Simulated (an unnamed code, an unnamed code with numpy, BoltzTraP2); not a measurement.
# KLiI2 (invented, CuAu-ordered zincblende type): polar coupling, polarons and model mobilities

Estimate the carrier mobilities of KLiI2 (invented, CuAu-ordered zincblende type) from masses, dielectric constants, phonons and deformation potentials. The cell was relaxed beforehand at this level; its volume lies 2.6 % under that of the starting entry.

Program: the unnamed code. Level of theory: DFT PBEsol, scalar-relativistic, plane waves, PAW. Results are calculated unless marked as measured.

### 1. Starting point

It takes space group P-4m2 (No. 115, tetragonal). The conventional cell has a = 4.841 Å, b = 4.841 Å, c = 7.455 Å, α = 90.00°, β = 90.00°, γ = 90.00°. Nearest to Li lie 4 I at 2.80 Å. K has 4 I at 3.35 Å nearest. I has 2 Li at 2.80 Å and 2 K at 3.35 Å nearest. Farther neighbours and most contacts between anions are not listed.

### 2. Tight relaxation

The runs that follow take small differences, which need a base closer to rest than an ordinary relaxation gives.

Input file input.yaml:

```yaml
crystal:
  lattice:
    - [4.8406521057, 0.0, 0.0]
    - [0.0, 4.8406521057, 0.0]
    - [0.0, 0.0, 7.4545418419]
  atoms:
    - { symbol: Li, position: [0.0, 0.0, 0.0] }
    - { symbol: K, position: [0.5, 0.5, 0.5] }
    - { symbol: I, position: [0.0, 0.5, 0.1884710348] }
    - { symbol: I, position: [0.5, 0.0, 0.8115289652] }
kpoints:
  mp_grid: { grid: [6, 6, 4] }
hamiltonian:
  xc: pbesol
scf:
  occupations: { method: fixed }
output:
  forces: true
  stress: true
  eigenvalues: true
relax:
  adjacent_minimum: "off"
  f_tol: 0.001
  max_steps: 60
  cell: { stress_tol: 0.01 }
```

On the command line:

```sh
> dft run input.yaml --threads 2 --pin off --max-ram 5120MiB --backend cpu --events-out ev --progress --plain --runs-dir out
```

Numbers of over 12 decimals in the logs are rounded to 6 here.

Output:

```text
Engine: dft, aarch64-unknown-linux-gnu
Pseudopotentials: kind: paw
Pseudopotential: Li, paw, valence charge 3, recommended cutoff 420 eV (normal), Li.paw
Pseudopotential: K, paw, valence charge 9, recommended cutoff 420 eV (normal), K.paw
Pseudopotential: I, paw, valence charge 17, recommended cutoff 420 eV (normal), I.paw
Functional definition: PBEsol
  exchange = pbesol_x
[...]
F+E_penalty+E_count = -16588.61537455 eV   max|allowed force component| = 4.637e-4 eV/Å   (the final SCF, on the basis selected at the relaxed cell)
  cell:  # Å, volume = 174.6389 Å³
    - [4.840630, 0.0, 0]
    - [0.0, 4.840630, 0.0]
    - [0, 0.0, 7.453104]
  atoms:
    - { symbol: Li, position: [0, 0.0, 0] }
    - { symbol: K, position: [0.5, 0.5, 0.500000] }
    - { symbol: I, position: [0, 0.5, 0.188384] }
    - { symbol: I, position: [0.5, 0.0, 0.811616] }
[key lines of the parts left out:]
SCF converged after 8 iterations
Free energy (F): -16588.615375 eV
Fermi energy:    1.198972 eV
P = ⅓ Tr σ = -0.0004 GPa (-0.004 kbar)
```

The job ended after 24 s (2 threads of Arm Neoverse V2, shared host; peak memory 0.45 GiB).

Little changed from the start: no atom moved by 0.005 Å and no cell edge by 0.1 %.

Numbers from this step:

```
free energy                         : -16588.6154 eV
pressure                            : -3.73e-4 GPa
energy per atom                     : -4147.1538 eV
volume per atom                     : 43.66 Å³
VBM k                               : 0, 0, -0.5
CBM k                               : 0, 0, 0
gap on the ground-state mesh        : 3.696 eV
direct gap on the ground-state mesh : 3.722 eV
```

### 3. Curvature at the band edges

The curvature is taken from levels at small steps around each extremum, in 13 directions and at two step lengths.

Input file input.yaml:

```yaml
crystal:
  lattice:
    - [4.8406302193, 0.0, 0.0]
    - [0.0, 4.8406302193, 0.0]
    - [0.0, 0.0, 7.4531039878]
  atoms:
    - { symbol: Li, position: [0.0, 0.0, 0.0] }
    - { symbol: K, position: [0.5, 0.5, 0.5] }
    - { symbol: I, position: [0.0, 0.5, 0.1883839449] }
    - { symbol: I, position: [0.5, 0.0, 0.8116160551] }
kpoints:
  mp_grid: { grid: [6, 6, 4] }
hamiltonian:
  xc: pbesol
scf:
  occupations: { method: gaussian, width: 0.01 }
  n_extra_bands: 10
output:
  eigenvalues: true
  eigenstates:
    kpoints:
      - [0.0, 0.0, 0.0]
      - [0.006163282, 0.0, 0.0]
      - [0.0, 0.006163282, 0.0]
      - [0.0, 0.0, 0.009489587]
      - [0.004358098, 0.004358098, 0.0]
      - [0.004358098, -0.004358098, 0.0]
      - [0.004358098, 0.0, 0.006710151]
      - [0.004358098, 0.0, -0.006710151]
      [... 98 more points cut here ...]
checkpoint:
  read: start.run
  write: ck
  compress: false
  write_wavefunctions: false
  write_every: 100000
```

Output:

```text
Warning: checkpoint.read: basis.xc_grid differs: saved 2, current 1 (points along each axis for each point of the dense box; where the key is left out runs that use forces, runs that use the stress, dielectric runs by a finite field, finite-displacement phonons, runs of phonons.displacement_patterns under a GGA or a meta-GGA, phonons by method: dfpt, dielectric runs by the response, runs on support functions, runs on [...]
[...]
--- Band table (eV; the first three rows and the last of 30) ---
  k-point 0: bands = [... 19 lower, 0.4356, 0.9564, 1.1723, 1.1723, 4.8950, 5.7923, 7.1896, 8.3532, ... 6 higher]
  k-point 1: bands = [... 19 lower, 0.4249, 0.7724, 1.1858, 1.1858, 5.3057, 5.9790, 7.2837, 7.7968, ... 6 higher]
  k-point 2: bands = [... 19 lower, 0.4146, 0.5360, 1.1990, 1.1990, 5.9528, 6.2880, 6.7831, 7.8755, ... 6 higher]
  k-point 29: bands = [... 19 lower, 0.2333, 0.4937, 0.4937, 0.7126, 6.6316, 6.6316, 7.1241, 8.6502, ... 6 higher]
[key lines of the parts left out:]
SCF converged after 3 iterations
Free energy (F): -16588.615420 eV
Fermi energy:    3.047002 eV
```

The job ended after 32 s (2 threads; peak memory 0.56 GiB; 63 s of CPU time).

Numbers from this step:

```
energy per atom                     : -4147.1539 eV
gap                                 : 3.696 eV
direct gap on the ground-state mesh : 3.723 eV
least direct gap at the extrema     : 3.723 eV
```

Principal masses from central differences at 0.008 and 0.03 1/Å; none where several bands meet, where no mass tensor could be fitted or where the gap at the point is too small for a parabola. Band extrema:

```
      band  point  k1  k2    k3  valleys in the zone  degeneracy  E - E_VBM (eV)  direct gap there (eV)  m1 (m_e)  m2 (m_e)  m3 (m_e)  DOS mass of one valley (m_e)  conductivity mass (m_e)  non-parabolicity (1/eV)
conduction      Γ   0   0     0                    1           1           3.696                  3.723     0.374       0.4       0.4                         0.391                    0.391                        -
   valence      Z   0   0  -0.5                    1           2               0                  4.754         -         -         -                             -                        -                        -
```

The refined gap is 3.696 eV, within a few meV of the value on the ground-state mesh. Spin–orbit coupling is left out, and with these heavy atoms it can move the edges and change the masses.

### 4. Deformation potentials

Levels of different cells share no zero. Differences between bands need none; single edges are taken against the potential at the nuclei and a deep semicore band.

This step: DFT PBEsol, scalar-relativistic, plane waves, PAW (unnamed code with numpy post-processing).

Numbers from this step:

```
modulus for uniform scaling (Voigt)     : 11.4 GPa
conduction volume potential             : 1.31 eV, from the deepest semicore band
valence volume potential                : 2.267 eV, from the deepest semicore band
longitudinal constants                  : 14.5, 14.5, 16.7 GPa, along x, y and z of the run's Cartesian frame, ions relaxed
effective acoustic potentials           : 1.33, 2.55 eV, electrons and holes, as the scattering model takes them: the volume part, with a shear part where a uniaxial potential or b and d were obtained; below cubic symmetry the r.m.s. over the strain directions that were run, each counted once
bulk modulus                            : 10.6 GPa
volume deformation potential of the gap : -0.958 eV, dE_gap/dlnV
pressure coefficient of the gap         : 31.6 meV/GPa
```

Central differences at +-0.005; hydro per unit volume strain; mean over a degenerate set; potential at the nuclei: smooth potential under a Gaussian of 0.2 Å, mean over atoms; neither reference gives absolute potentials. Deformation, by row:

```
strain        band  point  kx (Å⁻¹)  ky (Å⁻¹)  kz (Å⁻¹)  dE/d(strain), from the electrostatic potential at the nuclei (eV)  the same from the deepest semicore band (eV)  lowest branch less the mean (eV)  highest branch less the mean (eV)
 hydro  conduction      Γ         0         0         0                                                             -0.307                                          1.31                                 -                                  -
 hydro     valence      Z         0         0    -0.422                                                              0.651                                         2.267                                 0                                  0
    xx  conduction      Γ         0         0         0                                                             -0.113                                         1.876                                 -                                  -
    xx     valence      Z         0         0    -0.422                                                              0.326                                         2.314                            -1.718                              1.718
    zz  conduction      Γ         0         0         0                                                             -0.703                                         0.157                                 -                                  -
    zz     valence      Z         0         0    -0.422                                                              1.303                                         2.164                                 0                                  0
```

One per cent more volume, by uniform scaling, moves the gap of 3.70 eV by -10 meV.

### 5. Linear response at Γ

Polar scattering is set by the two dielectric constants and the longitudinal optical modes, which linear response at the zone centre gives.

This step: DFT PBEsol, scalar-relativistic, plane waves, PAW (unnamed code).

input.yaml, the sections that differ from step 3:

```yaml
scf:
  occupations: { method: fixed }
output:
  eigenvalues: true
phonons:
  method: dfpt
  dielectric: true
  rigid_motions: translations
# crystal, kpoints, hamiltonian: as in step 3
# checkpoint: removed
```

Output:

```text
[...]
Crystal: 4 atoms, lattice volume = 174.639 Å³
Basis set: ecut = 420 eV, 3421 PW (Γ), exchange–correlation on 72×72×100 points (8 copies of the dense FFT grid, shifted against one another)
Bands: 28, of which v1, the nominal top of the filled ones, is band 23 counted from 1 (22 counted from 0)
Symmetry: 8 space group operations
k-points: 76 of 144 (irreducible under 1 space group operation, time reversal used)
[...]
optical modes at Γ + LO–TO along q̂ = [1.0000, 0.0000, 0.0000]:
      ω (cm⁻¹)  modes    IR ((D/Å)²/amu)
[...]
optical modes at Γ + LO–TO along q̂ = [0.0000, 1.0000, 0.0000]:
      ω (cm⁻¹)  modes    IR ((D/Å)²/amu)
[...]
optical modes at Γ + LO–TO along q̂ = [0.0000, 0.0000, 1.0000]:
      ω (cm⁻¹)  modes    IR ((D/Å)²/amu)
[...]
101.88      2             1.2553
        153.38      1             1.1739
        233.80      2             9.1841
        282.41      1             2.1523
[key lines of the parts left out:]
SCF converged after 9 iterations
Free energy (F): -16588.615375 eV
Fermi energy:    1.198973 eV
```

It took 3.7 min on 2 threads; peak memory 1.8 GiB.

This step gave:

```
energy per atom                     : -4147.1538 eV
point group                         : -42m
direct gap on the ground-state mesh : 3.722 eV
```

ε∞:

```
2.74 0.00 0.00
0.00 2.74 0.00
0.00 0.00 2.70
```

ε₀ (ions relaxed, fixed cell):

```
4.76 0.00 0.00
0.00 4.76 0.00
0.00 0.00 4.14
```

Born charge (rows field, columns displacement) (e), principal values of the symmetric part by kind of site:

```
atom  atoms with these values    low  middle   high   mean
 Li1                        1   0.76    1.14   1.14   1.01
  K2                        1   0.95    0.95   1.32   1.08
  I3                        2  -1.26   -1.04  -0.82  -1.04
```

In full for I3:

```
-0.82  0.00  0.00
 0.00 -1.26  0.00
 0.00  0.00 -1.04
```

Transverse modes. Infrared lines, with heights relative to the strongest:

```
position (cm⁻¹)  label  IR intensity ((D/A)^2/amu), degenerate modes summed, relative
             32      E                                                            0.5
             74     A1                                                            0.0
            102      E                                                             14
            131     B2                                                             18
            234      E                                                            100
            266     B2                                                             19
```

No LO-TO term; unit eigenvectors of the mass-weighted matrix. The modes at Γ (shares of kinetic energy by element, %):

```
mode  frequency (cm⁻¹)  symmetry  Li %  K %  I %
   1               0.0         -     2   13   85
   2               0.0         -     2   13   85
   3               0.0         -     2   13   85
   4              31.5         E     2   14   84
   5              31.5         E     2   14   84
   6              74.1        A1     0    0  100
   7             101.9         E     0   73   27
   8             101.9         E     0   73   27
   9             131.3        B2     0   85   14
  10             233.8         E    95    0    5
  11             233.8         E    95    0    5
  12             266.5        B2    97    1    1
```

Displacements in mode 4 (31.5 cm⁻¹), the largest set to 1:
```
Li1  0.10  0.91  0.00
K2  -0.10 -0.91  0.00
I3  -0.08  1.00  0.00
I4   0.11 -0.77  0.00
```

Displacements in mode 7 (101.9 cm⁻¹), the largest set to 1:
```
Li1  0.00  0.01  0.00
K2   0.00  1.00  0.00
I3   0.00  0.03  0.00
I4   0.00 -0.33  0.00
```

The ions raise the dielectric constant from 2.73 to 4.55, as means over the axes. At Γ itself the modes leave out the LO-TO term; with it the longitudinal polar modes lie above their transverse partners.

### 6. Polaron and mobility models

The masses and dielectric data now enter closed formulas: Feynman's polaron for polar coupling, and, with the potentials and the stiffness, relaxation times for acoustic, polar and impurity scattering.

This step: DFT PBEsol, scalar-relativistic, plane waves, PAW (unnamed code with numpy post-processing).

Parabolic valleys; elastic rates added, polar scattering with in-scattering (Rode's ladder). Electrons at 300 K, model:

```
n = N_ionised (cm^-3)  mobility (cm²/Vs)  |S| (uV/K)  conductivity (S/cm)  power factor (uW/cm K²)
              1.00e15               51.9         950              0.00832                  0.00751
              1.00e16               50.8         754               0.0813                   0.0463
              1.00e17               46.2         564                 0.74                    0.236
              1.00e18               37.9         382                 6.08                    0.885
              1.00e19               33.2         198                 53.2                     2.09
              1.00e20               29.8          65                  477                     2.03
```

Isotropic Froehlich model, one effective LO mode; binding, v, w, mass and radius near 0 K, while the mobility takes v and w at 300 K. Polarons, by row:

```
 carrier  Froehlich alpha  alpha hw (meV)  Feynman binding energy (meV)     v     w  model mass v²/w² (band masses)  radius (Å)  Hellwarth mobility at 300 K (cm²/Vs)
electron             2.03            56.8                          58.7   3.2  2.67                            1.44        32.6                                    32
    hole             8.51             238                           299  8.81  1.31                              45        2.63                                0.0897
```

300 K, model. Table of mobility, electron, mobility by carriers:

```
carriers (cm^-3)  mobility, electron, mobility (cm²/Vs)
          1.0e15                                   51.9
          1.0e16                                   50.8
          1.0e17                                   46.2
          1.0e18                                   37.9
          1.0e19                                   33.2
          1.0e20                                   29.8
```

Models at n = N_ionised = 1e16 cm^-3; no intervalley or optical deformation scattering. Electron mobility against temperature; values in cm²/Vs:

```
temperature (K)  Hellwarth polaron  acoustic  polar optical  impurity  total
            100                158     28500            684      2410    412
            150               69.5     15500            192      3740    161
            200                 47     10100           99.4      5200   90.9
            300                 32      5490           52.7      8400   50.8
            400               26.2      3570           39.2     11900   38.3
            500                 23      2550             33     15700   32.3
            700               19.4      1540           26.8     23900   26.1
```

Models at n = N_ionised = 1e16 cm^-3; no intervalley or optical deformation scattering. Hole mobility, Hellwarth polaron against temperature:

```
temperature (K)  hole mobility, Hellwarth polaron (cm²/Vs)
            100                                      0.881
            150                                      0.251
            200                                      0.135
            300                                     0.0897
            400                                     0.0864
            500                                     0.0899
            700                                     0.0983
```

Formulas: α = (e²/4πε₀ħ)(1/ε∞ − 1/ε₀)√(m/2ħω) with the density-of-states mass of one valley; Feynman's variational v and w at temperature (Ōsaka), with Hellwarth's mobility on the conductivity mass; acoustic rate ∝ D² kT g(E)/C; Brooks–Herring impurities; elastic rates added at each energy, and the polar term solved with its in-scattering on Rode's ladder of energies E ± ħω; hydrogenic level 13.6 eV · m/ε₀² on the conductivity mass. The relaxation-time rows were computed again from the same inputs, since a first pass had left out the in-scattering and read low.

The models took:

| Quantity | Value |
| --- | --- |
| masses from | DFT PBEsol, scalar-relativistic, plane waves, PAW  |
| coupling from | DFT PBEsol, scalar-relativistic, plane waves, PAW  |
| ε∞ | 2.726  |
| ε static | 4.554  |
| LO energy | 27.99 meV, effective (Hellwarth-Biaggio B) |
| longitudinal modulus | 15.2 GPa |
| potential reference | deepest semicore band  |
| electron DOS mass | 0.391 m_e, one valley and band |
| electron conductivity mass | 0.391 m_e |
| electron valleys or bands | 1  |
| electron deformation potential | 1.33 eV (0.5 at least) |
| hole DOS mass | 6.87 m_e, one valley and band |
| hole conductivity mass | 5.59 m_e |
| hole valleys or bands | 2  |

### 7. Summary of results

| Quantity | Value |
| --- | --- |
| electron polaron | α = 2.03, binding 58.7 meV, Hellwarth mobility (polar modes) 32 cm²/Vs at 300 K |
| hole polaron | α = 8.51, binding 299 meV, Hellwarth mobility (polar modes) 0.0897 cm²/Vs at 300 K |
| electron mobility, model, 300 K, 1e17 cm⁻³ | 46.2 cm²/Vs |

The relaxation-time mobilities include in-scattering, computed again from the inputs after a first pass without it. The electron couples with intermediate strength. The hole couples strongly (α over 6): the continuum model fails near the lattice spacing, and a small polaron is likely. No relaxation-time mobility is given for the hole: its polar coupling is too strong for a scattering picture. The continuum model cannot tell whether a carrier traps itself on a few atoms, as holes do in many halides and oxides. The polaron radius of the hole lies under the size of the cell, where the continuum picture fails. Two models stand side by side: the polaron model dresses the carrier and counts polar modes alone, while the relaxation-time model keeps the bare mass and adds acoustic and impurity scattering, so their mobilities need not agree. Hellwarth's formula also reads low where kT is well under the phonon energy, by about 3kT/2ħω. For electrons at 300 K and 1e16 cm⁻³ the polar optical scattering limits the model's mobility. The pressure coefficient in the table follows from the strain along each axis, since pressure strains this cell unevenly. These are closed-form models on parabolic, isotropic bands, good for trends. They leave out intervalley, optical deformation and piezoelectric scattering, so where polar coupling is weak the mobilities can be several times too high, for holes up to ten times. Semilocal functionals usually give gaps that are too small, and light masses that are too light along with them. Spin–orbit coupling is left out, which can shift and split bands of the heavier elements. The structure was built on a prototype and is not known to exist; its stability against other structures was not tested. Below cubic symmetry pressure strains the axes unequally, so the pressure coefficient is built from the potentials along the axes and differs from −a/B.

[Launcher and loader lines and one remark on files are left out of these logs.]

[Logs are printed without paths, hosts, clocks, repeated set-up lines and the standing remarks that a program may print on its own settings, such as how far it seeks lower states.]

[Hosts, paths, dates, database ids (printed as entryN), source tags and the programs' standing remarks are cut or masked in the printed files.]
